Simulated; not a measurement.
# Simulated STM of Rh(110)-(3x1)-Pb, top site, part 2 of 3

Wanted: filled- and empty-state images of Rh(110)-(3x1)-Pb, top site.

Plane-wave DFT, PBE, built-in PAW (the session's first sound run).

So far, work function, upper face (eV): step 2 (relaxing the slab) 3.89.

## Step 3: Images and spectra

This step: plane-wave DFT, PBE, built-in PAW; Tersoff-Hamann images.

In the Tersoff-Hamann model the current follows the density of the states between the Fermi level and the bias, at the tip's place. That density is a faint tail, so the mesh is dense, empty bands are added and converged tightly, and narrow windows give the spectrum.

input.yaml reads:

```yaml
crystal:
  lattice:
    - [3.8, 0.0, 0.0]
    - [0.0, 8.0610173055, 0.0]
    - [0.0, 0.0, 25.3110467768]
  atoms:
    - { symbol: Rh, position: [0.0, 0.0, 0.3358217491] }
    - { symbol: Rh, position: [0.0, 0.33333333, 0.3358217491] }
    - { symbol: Rh, position: [0.0, 0.66666667, 0.3358217491] }
    - { symbol: Rh, position: [0.5, 0.16666667, 0.3889014536] }
    - { symbol: Rh, position: [0.5, 0.5, 0.3889014536] }
    - { symbol: Rh, position: [0.5, 0.83333333, 0.3889014536] }
    - { symbol: Rh, position: [0.0, 0.0, 0.438823838] }
    - { symbol: Rh, position: [0.0, 0.3336127409, 0.4410254393] }
    - { symbol: Rh, position: [0.0, 0.6663872591, 0.4410254393] }
    - { symbol: Rh, position: [0.5, 0.1651451494, 0.4980518304] }
    - { symbol: Rh, position: [0.5, 0.5, 0.4990017308] }
    - { symbol: Rh, position: [0.5, 0.8348548506, 0.4980518304] }
    - { symbol: Rh, position: [0.0, 0.0, 0.5462058479] }
    - { symbol: Rh, position: [0.0, 0.3341732356, 0.5460839229] }
    - { symbol: Rh, position: [0.0, 0.6658267644, 0.5460839229] }
    - { symbol: Pb, position: [0.0, 0.0, 0.646781159] }
kpoints:
  mp_grid: { grid: [16, 8, 1] }
hamiltonian:
  xc: pbe
scf:
  occupations: { method: fermi_dirac, width: 0.05 }
  convergence: { dr2_threshold: 1.0e-09 }
  n_extra_bands: 31
efield:
  axis: 3
  dipole_correction: true
  ramp_position: 0.97
  ramp_width: 0.06
output:
  band_densities:
    - { e_range: [-0.3, 0] }
    - { e_range: [-1.0, 0] }
    - { e_range: [-2.0, 0] }
    - { e_range: [0, 0.3] }
    - { e_range: [0, 1.0] }
    - { e_range: [0, 2.0] }
    - { e_range: [-2.0, -1.8] }
    - { e_range: [-1.8, -1.6] }
    - { e_range: [-1.6, -1.4] }
    - { e_range: [-1.4, -1.2] }
    - { e_range: [-1.2, -1.0] }
    - { e_range: [-1.0, -0.8] }
    - { e_range: [-0.8, -0.6] }
    - { e_range: [-0.6, -0.4] }
    - { e_range: [-0.4, -0.2] }
    - { e_range: [-0.2, 0.0] }
    - { e_range: [0.0, 0.2] }
    - { e_range: [0.2, 0.4] }
    - { e_range: [0.4, 0.6] }
    - { e_range: [0.6, 0.8] }
    - { e_range: [0.8, 1.0] }
    - { e_range: [1.0, 1.2] }
    - { e_range: [1.2, 1.4] }
    - { e_range: [1.4, 1.6] }
    - { e_range: [1.6, 1.8] }
    - { e_range: [1.8, 2.0] }
  band_residual_tolerance: 0.0001
  dos: { projected: true, e_range: [-5, 4] }
  write_potential: true
  write_density: true
  volumetric_format: npy
```

Run with:

```bash
> dft run input.yaml --threads 4 --pin off --max-ram 6144MiB --backend cpu --events-out ev --progress --plain --runs-dir out
```

Numbers of over 12 decimals in the logs are rounded to 6 here.

What it wrote:

```text
[...]
Crystal: 16 atoms, lattice volume = 775.325 Å³
Basis set: ecut = 420 eV, 15235 PW (Γ)
Bands: 166, of which v1, the nominal top of the filled ones, is band 135 counted from 1 (134 counted from 0)
Symmetry: 4 space group operations
[...]
k-points: 45 of 128
[...]
SCF iter   1: F=—  HF=-107940.731781 eV  |F-HF|=—  |Δ(HF+E_count)|=         —  Δρ=1.03e-2  dr2=5.70e0  ethr=1.77e-3  p=0.139 e·Å  D=3.25e-2 V/Å  ΔV_dip=-0.82 eV  dr2_dipole=1.86e0  V_vac-E_F(+/−)=3.67/4.49 eV  ⟨swp⟩=7.8  Hψ=32078  notcnv=0  defer=189
[...]
SCF iter  12: F=-107940.685518 eV  HF=-107940.685518 eV  |F-HF|=7.42e-10  |Δ(HF+E_count)|=   1.02e-8  Δρ=1.64e-7  dr2=3.33e-10  ethr=1.00e-12  p=0.114 e·Å  D=2.65e-2 V/Å  ΔV_dip=-0.67 eV  dr2_dipole=3.36e-12  V_vac-E_F(+/−)=3.88/4.55 eV  ⟨swp⟩=18.4  Hψ=28319  notcnv=0
SCF 1 converged in 12 iterations: F = -107940.685518 eV  dr2 = 3.33e-10
[...]
NSCF: frozen V_eff on 23 k-points
efield: sawtooth ramp at fractional position 0.9700 (kept from the solve that this one continues, or follows in the run), width 0.0600; the density the first Hamiltonian is built on has a dipole p = 0.114 e·Å; the dipole correction subtracts the counter field D = 2.65e-2 V/Å, which shifts the + side's vacuum level by -0.67 eV against the − side's; the planar-averaged density in the ramp window peaks in size at 5.6e-6 e/Å³
[...]
SCF converged after 12 iterations
Free energy (F): -107940.685518 eV
[...]
Internal energy: -107940.455956 eV  (E = F + TS)
E sigma→0 (E₀):  -107940.570737 eV
Entropy (-TS):   -0.229562 eV (-14.348 meV/atom)
Fermi energy:    3.433358 eV
Dipole field:    D = 0.026545 V/Å  (p = 0.113737 e·Å, saw-weighted, corrected)
Work function:   Φ+ = 3.8754 eV   Φ− = 4.5473 eV
[...]
--- Band table (eV; the first three rows and the last of 45) ---
  k-point 0: bands = [... 131 lower, 3.3560, 3.4711, 3.4793, 3.5064, 3.6257, 3.6412, 3.7234, 3.7464, ... 27 higher]
  k-point 1: bands = [... 131 lower, 3.3421, 3.4123, 3.4126, 3.4644, 3.5093, 3.5305, 3.6375, 3.7462, ... 27 higher]
  k-point 2: bands = [... 131 lower, 3.2862, 3.3171, 3.3694, 3.4302, 3.5160, 3.5715, 3.6857, 3.7622, ... 27 higher]
  k-point 44: bands = [... 131 lower, 2.9679, 3.2033, 3.3526, 3.4245, 3.4593, 3.5453, 3.8531, 3.9250, ... 27 higher]
--- Band densities, each state counted as filled ---
  window                                       electrons  max residual (eV)  cut levels
  e_range: [-0.3, 0]                            8.812500             3.6e-6           0
  e_range: [-1, 0]                             26.453125             3.6e-6           0
  e_range: [-2, 0]                             50.625000             3.6e-6           0
  e_range: [0, 0.3]                             8.718750             4.6e-5           0
  e_range: [0, 1]                              24.312500             5.0e-5           0
  e_range: [0, 2]                              29.640625             5.0e-5           0
  e_range: [-2, -1.8]                           5.000000             2.0e-6           0
  e_range: [-1.8, -1.6]                         3.765625             2.1e-6           0
  e_range: [-1.6, -1.4]                         5.078125             2.1e-6           0
  e_range: [-1.4, -1.2]                         5.031250             2.1e-6           0
  e_range: [-1.2, -1]                           5.296875             2.1e-6           0
  e_range: [-1, -0.8]                           5.218750             2.2e-6           0
  e_range: [-0.8, -0.6]                         4.500000             2.2e-6           0
  e_range: [-0.6, -0.4]                         5.390625             2.2e-6           0
  e_range: [-0.4, -0.2]                         5.250000             2.2e-6           0
  e_range: [-0.2, 0]                            6.093750             3.6e-6           0
  e_range: [0, 0.2]                             5.625000             2.6e-5           0
  e_range: [0.2, 0.4]                           6.093750             4.6e-5           0
  e_range: [0.4, 0.6]                           5.328125             4.5e-5           0
  e_range: [0.6, 0.8]                           5.093750             5.0e-5           0
  e_range: [0.8, 1]                             2.171875             4.3e-5           0
  e_range: [1, 1.2]                             1.156250             4.7e-5           0
  e_range: [1.2, 1.4]                           1.078125             4.3e-5           0
  e_range: [1.4, 1.6]                           0.968750             4.2e-5           0
  e_range: [1.6, 1.8]                           1.296875             4.1e-5           0
  e_range: [1.8, 2]                             0.828125             3.0e-5           0
```

The job ended after 7.9 min (4 threads of Arm Neoverse V1, shared host; peak memory 4.8 GiB).

Reading the cycles: dr2 is the Hartree energy of the density residual (eV), the measure of convergence; HF is the Harris–Foulkes estimate of the energy, which meets the free energy F at convergence.

Numbers from this step:

```
energy at zero smearing        : -107940.5707 eV
work function, upper face      : 3.875 eV
work function, lower face      : 4.547 eV
dipole along the normal        : 0.1137 e·Å
decay constant at -0.3 V       : 1.093 Å⁻¹
decay constant at -1 V         : 1.131 Å⁻¹
decay constant at -2 V         : 1.170 Å⁻¹
decay constant at +0.3 V       : 1.048 Å⁻¹
decay constant at +1 V         : 1.024 Å⁻¹
decay constant at +2 V         : 0.9043 Å⁻¹
step between the vacuum levels : -0.6719 eV
```

Tip height over the top atom over a1 and a2. Constant current at the density 1.560e-06 e/Å^3, sample bias +0.3 V.

Ten even steps from '0' (4.01 Å) to '9' (5.34 Å):
```
999999999999999999999999999
999999999999999999999999999
999999999999999999999999999
999888888888888888888888899
888888888888888888888888888
777777777777777777777777777
666666666666666666666666666
555555555555555555555555555
444444444444444444444444444
333333333333333333333333333
222222222211111111222222222
111111000000000000000011111
000000000000000000000000000
000000000000000000000000000
111111000000000000000011111
222222222211111111222222222
333333333333333333333333333
444444444444444444444444444
555555555555555555555555555
666666666666666666666666666
777777777777777777777777777
888888888888888888888888888
999888888888888888888888899
999999999999999999999999999
999999999999999999999999999
999999999999999999999999999
999999999999999999999999999
```
Columns: a1 from 0 to 0.963; rows upwards: a2 from 0 to 0.963.

Tip height over the top atom over a1 and a2. Constant current at the density 4.840e-06 e/Å^3, sample bias +1 V.

Values in Å, 12 rows by 16 columns, each cell a mean:
```
5.23 5.23 5.22 5.22 5.22 5.22 5.21 5.21 5.21 5.21 5.22 5.22 5.22 5.22 5.22 5.23
5.16 5.16 5.16 5.16 5.16 5.15 5.15 5.15 5.15 5.15 5.15 5.15 5.16 5.16 5.16 5.16
5.04 5.04 5.04 5.04 5.03 5.03 5.02 5.02 5.02 5.02 5.03 5.03 5.03 5.04 5.04 5.04
4.86 4.86 4.86 4.85 4.85 4.84 4.84 4.84 4.84 4.84 4.84 4.85 4.85 4.85 4.86 4.86
4.62 4.62 4.62 4.61 4.61 4.60 4.60 4.60 4.60 4.60 4.60 4.61 4.61 4.62 4.62 4.62
4.46 4.46 4.46 4.45 4.45 4.44 4.44 4.43 4.43 4.43 4.44 4.44 4.45 4.46 4.46 4.46
4.52 4.51 4.51 4.51 4.50 4.50 4.49 4.49 4.49 4.49 4.49 4.50 4.50 4.51 4.51 4.52
4.73 4.73 4.72 4.72 4.71 4.71 4.70 4.70 4.70 4.70 4.71 4.71 4.72 4.72 4.72 4.73
4.95 4.95 4.95 4.94 4.94 4.93 4.93 4.93 4.93 4.93 4.93 4.94 4.94 4.95 4.95 4.95
5.11 5.10 5.10 5.10 5.10 5.09 5.09 5.09 5.08 5.09 5.09 5.09 5.10 5.10 5.10 5.11
5.20 5.20 5.20 5.19 5.19 5.19 5.18 5.18 5.18 5.18 5.19 5.19 5.19 5.19 5.20 5.20
5.24 5.24 5.24 5.23 5.23 5.23 5.23 5.23 5.22 5.23 5.23 5.23 5.23 5.23 5.24 5.24
```
Columns: a1 from 0 to 0.963; rows upwards: a2 from 0 to 0.963.

Tip height over the top atom over a1 and a2. Constant current at the density 2.405e-05 e/Å^3, sample bias +2 V.

Values in Å, 12 rows by 16 columns, each cell a mean:
```
5.30 5.30 5.29 5.28 5.27 5.26 5.24 5.24 5.23 5.24 5.25 5.26 5.27 5.29 5.30 5.30
5.22 5.22 5.21 5.20 5.18 5.17 5.16 5.15 5.15 5.15 5.16 5.18 5.19 5.20 5.21 5.22
5.07 5.06 5.06 5.04 5.03 5.02 5.00 5.00 4.99 5.00 5.01 5.02 5.04 5.05 5.06 5.07
4.84 4.83 4.83 4.81 4.80 4.79 4.77 4.77 4.76 4.77 4.78 4.79 4.81 4.82 4.83 4.84
4.53 4.53 4.52 4.51 4.50 4.48 4.47 4.46 4.46 4.46 4.47 4.49 4.50 4.52 4.53 4.53
4.32 4.32 4.31 4.30 4.28 4.27 4.25 4.25 4.24 4.25 4.26 4.27 4.29 4.30 4.31 4.32
4.39 4.39 4.38 4.37 4.35 4.34 4.33 4.32 4.32 4.32 4.33 4.34 4.36 4.37 4.38 4.39
4.67 4.66 4.66 4.64 4.63 4.62 4.60 4.60 4.59 4.60 4.61 4.62 4.64 4.65 4.66 4.67
4.95 4.95 4.94 4.93 4.91 4.90 4.89 4.88 4.88 4.88 4.89 4.90 4.92 4.93 4.94 4.95
5.15 5.14 5.14 5.12 5.11 5.10 5.08 5.07 5.07 5.08 5.09 5.10 5.11 5.13 5.14 5.14
5.27 5.26 5.26 5.24 5.23 5.22 5.20 5.20 5.20 5.20 5.21 5.22 5.24 5.25 5.26 5.27
5.32 5.32 5.31 5.30 5.28 5.27 5.26 5.25 5.25 5.25 5.26 5.28 5.29 5.30 5.31 5.32
```
Columns: a1 from 0 to 0.963; rows upwards: a2 from 0 to 0.963.

Tip height over the top atom over a1 and a2. Constant current at the density 9.516e-07 e/Å^3, sample bias -0.3 V.

Values in Å, 12 rows by 16 columns, each cell a mean:
```
5.35 5.34 5.34 5.32 5.31 5.30 5.29 5.28 5.28 5.28 5.29 5.30 5.32 5.33 5.34 5.34
5.23 5.23 5.22 5.21 5.20 5.18 5.17 5.16 5.16 5.17 5.18 5.19 5.20 5.22 5.23 5.23
5.02 5.02 5.01 5.00 4.99 4.97 4.96 4.95 4.95 4.95 4.97 4.98 4.99 5.01 5.02 5.02
4.71 4.70 4.70 4.68 4.67 4.65 4.64 4.63 4.63 4.64 4.65 4.66 4.67 4.69 4.70 4.71
4.26 4.25 4.25 4.23 4.22 4.20 4.19 4.18 4.18 4.18 4.20 4.21 4.22 4.24 4.25 4.26
3.89 3.89 3.88 3.87 3.85 3.84 3.83 3.82 3.82 3.82 3.83 3.85 3.86 3.88 3.89 3.89
4.02 4.02 4.01 4.00 3.98 3.97 3.95 3.95 3.94 3.95 3.96 3.97 3.99 4.00 4.01 4.02
4.46 4.46 4.45 4.44 4.42 4.41 4.39 4.39 4.38 4.39 4.40 4.41 4.43 4.44 4.45 4.46
4.86 4.86 4.85 4.84 4.83 4.81 4.80 4.79 4.79 4.79 4.80 4.82 4.83 4.85 4.86 4.86
5.13 5.13 5.12 5.11 5.09 5.08 5.07 5.06 5.06 5.06 5.07 5.09 5.10 5.11 5.12 5.13
5.30 5.29 5.28 5.27 5.26 5.25 5.23 5.23 5.22 5.23 5.24 5.25 5.26 5.28 5.29 5.29
5.37 5.36 5.36 5.34 5.33 5.32 5.31 5.30 5.30 5.30 5.31 5.32 5.34 5.35 5.36 5.36
```
Columns: a1 from 0 to 0.963; rows upwards: a2 from 0 to 0.963.

Density over a1 and a2. Constant height 5 Å over the top atom, sample bias +1 V.

Values in units of 1e-6 e/Å³, 12 rows by 16 columns, each cell a mean:
```
7.9 7.9 7.9 7.8 7.8 7.7 7.7 7.6 7.6 7.6 7.7 7.7 7.8 7.9 7.9 7.9
6.9 6.9 6.9 6.8 6.7 6.7 6.6 6.6 6.6 6.6 6.7 6.7 6.8 6.8 6.9 6.9
5.3 5.3 5.3 5.3 5.2 5.2 5.1 5.1 5.1 5.1 5.1 5.2 5.2 5.3 5.3 5.3
3.7 3.7 3.7 3.7 3.6 3.6 3.6 3.6 3.6 3.6 3.6 3.6 3.6 3.7 3.7 3.7
2.4 2.4 2.4 2.4 2.4 2.4 2.4 2.3 2.3 2.4 2.4 2.4 2.4 2.4 2.4 2.4
1.9 1.9 1.9 1.9 1.9 1.9 1.8 1.8 1.8 1.8 1.8 1.9 1.9 1.9 1.9 1.9
2.1 2.1 2.0 2.0 2.0 2.0 2.0 2.0 2.0 2.0 2.0 2.0 2.0 2.0 2.0 2.1
2.9 2.9 2.9 2.9 2.8 2.8 2.8 2.8 2.8 2.8 2.8 2.8 2.9 2.9 2.9 2.9
4.4 4.4 4.4 4.4 4.3 4.3 4.2 4.2 4.2 4.2 4.3 4.3 4.3 4.4 4.4 4.4
6.1 6.1 6.0 6.0 5.9 5.9 5.8 5.8 5.8 5.8 5.9 5.9 6.0 6.0 6.1 6.1
7.5 7.4 7.4 7.4 7.3 7.2 7.2 7.2 7.1 7.2 7.2 7.3 7.3 7.4 7.4 7.4
8.1 8.1 8.1 8.0 8.0 7.9 7.9 7.8 7.8 7.9 7.9 7.9 8.0 8.1 8.1 8.1
```
Columns: a1 from 0 to 0.963; rows upwards: a2 from 0 to 0.963.

Table of local density of states 4 A over the top atom by energy, zero at the Fermi level; values in e/(Å³ eV):

```
energy (eV)  mean over the cell  over Pb (atom 16)
      -1.90              1.4e-5             4.2e-5
      -1.70              6.7e-6             1.9e-5
      -1.50              9.7e-6             3.3e-5
      -1.30              1.7e-5             5.3e-5
      -1.10              1.8e-5             6.2e-5
      -0.90              1.1e-5             3.6e-5
      -0.70              1.9e-5             5.6e-5
      -0.50              1.7e-5             4.9e-5
      -0.30              1.8e-5             4.9e-5
      -0.10              3.1e-5             9.3e-5
       0.10              4.2e-5             1.1e-4
       0.30              4.4e-5             8.7e-5
       0.50              3.7e-5             6.3e-5
       0.70              2.4e-5             4.0e-5
       0.90              4.3e-5             6.9e-5
       1.10              5.8e-5             9.5e-5
       1.30              9.7e-5             1.9e-4
       1.50              9.8e-5             1.9e-4
       1.70              1.6e-4             3.6e-4
       1.90              1.3e-4             3.8e-4
```

States from -1 to 0 eV. The planar mean of the window's density by height over the top atom:

```
height over the top atom (Å)  planar mean of the window's density (e/Å³)
                        1.50                                     0.00404
                        1.75                                     0.00255
                        2.00                                     0.00156
                        2.25                                      9.3e-4
                        2.50                                      5.4e-4
                        2.75                                      3.2e-4
                        3.00                                      1.8e-4
                        3.25                                      1.1e-4
                        3.50                                      6.0e-5
                        3.75                                      3.4e-5
                        4.00                                      1.9e-5
                        4.25                                      1.1e-5
                        4.50                                      6.2e-6
                        4.75                                      3.5e-6
                        5.00                                      2.0e-6
                        5.25                                      1.1e-6
                        5.50                                      6.3e-7
                        5.75                                      3.6e-7
                        6.00                                      2.0e-7
                        6.25                                      1.1e-7
                        6.50                                      6.4e-8
                        6.75                                      3.6e-8
                        7.00                                      2.1e-8
```

Projected DOS per atom over height of the atomic layer and energy from the Fermi level. Layers: Rh3 Rh3 Rh3 Rh3 Rh3 Pb from below.

Ten even steps from '_' (0.04 states/eV) to '@' (2.44 states/eV), each cell a mean:
```
__________::
__________..
__________::
..________::
....______==
__________==
______....**
::::::--::==
######****==
@@##****##--
%%**==**%%--
%%++**++**::
%%++****##--
@@--====##::
%%++==**@@::
@@####**@@..
********##__
++**==++++__
##@@==%%##__
--==--++++__
--##**##==__
::**%%**--__
```
Columns: height of the atomic layer (Å) from 8.5 to 16.4 (not evenly spaced); rows upwards: energy from the Fermi level (eV) from -4.97 to 3.92.

Band density in the cb plane at fractional x = 0.000, with atoms of Rh and Pb within 0.2 Å of it.

Values in Å⁻³, 12 rows by 16 columns, each cell a mean:
```
0.04 0.15 0.06 0.09 0.15 0.02 0.07 0.07 0.01 0.01 0.01 0.00 0.00 0.00 0.00 0.00
0.01 0.02 0.01 0.01 0.02 0.00 0.01 0.01 0.01 0.01 0.01 0.00 0.00 0.00 0.00 0.00
0.01 0.04 0.01 0.02 0.04 0.01 0.03 0.03 0.01 0.00 0.00 0.00 0.00 0.00 0.00 0.00
0.03 0.20 0.05 0.07 0.19 0.02 0.17 0.13 0.01 0.00 0.00 0.00 0.00 0.00 0.00 0.00
0.02 0.14 0.04 0.07 0.16 0.02 0.12 0.11 0.01 0.00 0.00 0.00 0.00 0.00 0.00 0.00
0.01 0.02 0.01 0.01 0.01 0.00 0.02 0.02 0.00 0.00 0.00 0.00 0.00 0.00 0.00 0.00
0.01 0.04 0.01 0.02 0.04 0.01 0.04 0.04 0.00 0.00 0.00 0.00 0.00 0.00 0.00 0.00
0.03 0.20 0.05 0.08 0.20 0.02 0.16 0.14 0.01 0.00 0.00 0.00 0.00 0.00 0.00 0.00
0.02 0.14 0.04 0.07 0.15 0.02 0.12 0.11 0.01 0.00 0.00 0.00 0.00 0.00 0.00 0.00
0.01 0.02 0.01 0.01 0.02 0.00 0.02 0.02 0.01 0.00 0.00 0.00 0.00 0.00 0.00 0.00
0.01 0.04 0.01 0.02 0.04 0.01 0.03 0.02 0.01 0.01 0.01 0.00 0.00 0.00 0.00 0.00
0.05 0.25 0.08 0.11 0.20 0.02 0.08 0.08 0.01 0.01 0.01 0.00 0.00 0.00 0.00 0.00
```
Columns run along c (16.0 Å, from fractional 0.28 to 0.91 of the cell), rows up along b (8.1 Å). Atoms in or near the plane, at fractional coordinates: Rh at (0.34, 0.00), Rh at (0.34, 0.33), Rh at (0.34, 0.67), Rh at (0.44, 0.00), Rh at (0.44, 0.33), Rh at (0.44, 0.67), Rh at (0.55, 0.00), Rh at (0.55, 0.33), Rh at (0.55, 0.67), Pb at (0.65, 0.00).

Band density in the cb plane at fractional x = 0.000, with atoms of Rh and Pb within 0.2 Å of it.

Values in units of 1e-1 Å⁻³, 12 rows by 16 columns, each cell a mean:
```
0.9 5.7 1.7 2.6 4.8 0.5 2.7 2.7 0.3 0.2 0.3 0.1 0.0 0.0 0.0 0.0
0.3 0.8 0.3 0.3 0.6 0.1 0.5 0.4 0.2 0.1 0.2 0.0 0.0 0.0 0.0 0.0
0.4 1.6 0.5 0.6 1.3 0.2 1.0 1.2 0.2 0.1 0.1 0.0 0.0 0.0 0.0 0.0
1.1 7.8 2.4 2.0 5.9 0.5 5.6 5.1 0.3 0.0 0.0 0.0 0.0 0.0 0.0 0.0
1.0 5.9 2.0 2.0 4.9 0.5 4.5 3.8 0.3 0.0 0.0 0.0 0.0 0.0 0.0 0.0
0.3 0.7 0.3 0.3 0.6 0.1 0.5 0.5 0.1 0.0 0.0 0.0 0.0 0.0 0.0 0.0
0.4 1.6 0.5 0.6 1.2 0.2 1.2 1.1 0.2 0.0 0.0 0.0 0.0 0.0 0.0 0.0
1.1 7.8 2.4 2.1 5.9 0.5 5.9 4.9 0.3 0.0 0.0 0.0 0.0 0.0 0.0 0.0
1.0 5.9 1.9 1.9 4.9 0.5 4.0 4.0 0.3 0.0 0.0 0.0 0.0 0.0 0.0 0.0
0.3 0.8 0.3 0.3 0.6 0.1 0.5 0.5 0.2 0.1 0.1 0.0 0.0 0.0 0.0 0.0
0.4 1.6 0.5 0.7 1.3 0.2 0.9 0.9 0.3 0.1 0.2 0.1 0.0 0.0 0.0 0.0
1.0 7.4 1.9 3.0 5.9 0.5 3.3 3.0 0.4 0.4 0.3 0.1 0.0 0.0 0.0 0.0
```
Columns run along c (16.0 Å, from fractional 0.28 to 0.91 of the cell), rows up along b (8.1 Å). Atoms in or near the plane, at fractional coordinates: Rh at (0.34, 0.00), Rh at (0.34, 0.33), Rh at (0.34, 0.67), Rh at (0.44, 0.00), Rh at (0.44, 0.33), Rh at (0.44, 0.67), Rh at (0.55, 0.00), Rh at (0.55, 0.33), Rh at (0.55, 0.67), Pb at (0.65, 0.00).

Band density in the cb plane at fractional x = 0.000, with atoms of Rh and Pb within 0.2 Å of it.

Values in Å⁻³, 12 rows by 16 columns, each cell a mean:
```
0.2 1.2 0.4 0.4 0.9 0.1 0.7 0.6 0.1 0.1 0.1 0.0 0.0 0.0 0.0 0.0
0.1 0.2 0.1 0.1 0.1 0.0 0.1 0.1 0.1 0.0 0.0 0.0 0.0 0.0 0.0 0.0
0.1 0.4 0.1 0.1 0.3 0.0 0.2 0.3 0.0 0.0 0.0 0.0 0.0 0.0 0.0 0.0
0.2 1.6 0.5 0.4 1.1 0.1 1.2 1.0 0.1 0.0 0.0 0.0 0.0 0.0 0.0 0.0
0.2 1.3 0.4 0.3 0.9 0.1 0.9 0.8 0.1 0.0 0.0 0.0 0.0 0.0 0.0 0.0
0.1 0.2 0.1 0.1 0.1 0.0 0.1 0.2 0.0 0.0 0.0 0.0 0.0 0.0 0.0 0.0
0.1 0.4 0.1 0.1 0.3 0.0 0.2 0.3 0.0 0.0 0.0 0.0 0.0 0.0 0.0 0.0
0.2 1.6 0.5 0.4 1.1 0.1 1.2 1.0 0.1 0.0 0.0 0.0 0.0 0.0 0.0 0.0
0.2 1.3 0.4 0.3 0.9 0.1 0.9 0.8 0.1 0.0 0.0 0.0 0.0 0.0 0.0 0.0
0.1 0.2 0.1 0.1 0.1 0.0 0.1 0.2 0.0 0.0 0.0 0.0 0.0 0.0 0.0 0.0
0.1 0.4 0.1 0.1 0.3 0.0 0.2 0.2 0.1 0.0 0.1 0.0 0.0 0.0 0.0 0.0
0.2 1.6 0.5 0.5 1.1 0.1 0.9 0.8 0.1 0.1 0.1 0.0 0.0 0.0 0.0 0.0
```
Columns run along c (16.0 Å, from fractional 0.28 to 0.91 of the cell), rows up along b (8.1 Å). Atoms in or near the plane, at fractional coordinates: Rh at (0.34, 0.00), Rh at (0.34, 0.33), Rh at (0.34, 0.67), Rh at (0.44, 0.00), Rh at (0.44, 0.33), Rh at (0.44, 0.67), Rh at (0.55, 0.00), Rh at (0.55, 0.33), Rh at (0.55, 0.67), Pb at (0.65, 0.00).

By hand: a state at energy E under a flat barrier decays with κ = 0.512 √(barrier in eV) Å⁻¹. For the window at +0.3 V the mean barrier is 3.88 − (+0.15) = 3.73 eV, so κ = 0.99 Å⁻¹ for states at the zone centre; the fit gives 1.05 Å⁻¹. It is larger, as for states with momentum along the surface, which decay faster.

Over the biases and setpoints the corrugation runs from 0.83 to 1.6 Å.

[end of part 2 of 3]

[Logs are printed without paths, hosts, clocks, repeated set-up lines and the standing remarks that a program may print on its own settings, such as how far it seeks lower states.]

[Hosts, paths, dates, database ids (printed as entryN), source tags and the programs' standing remarks are cut or masked in the printed files.]
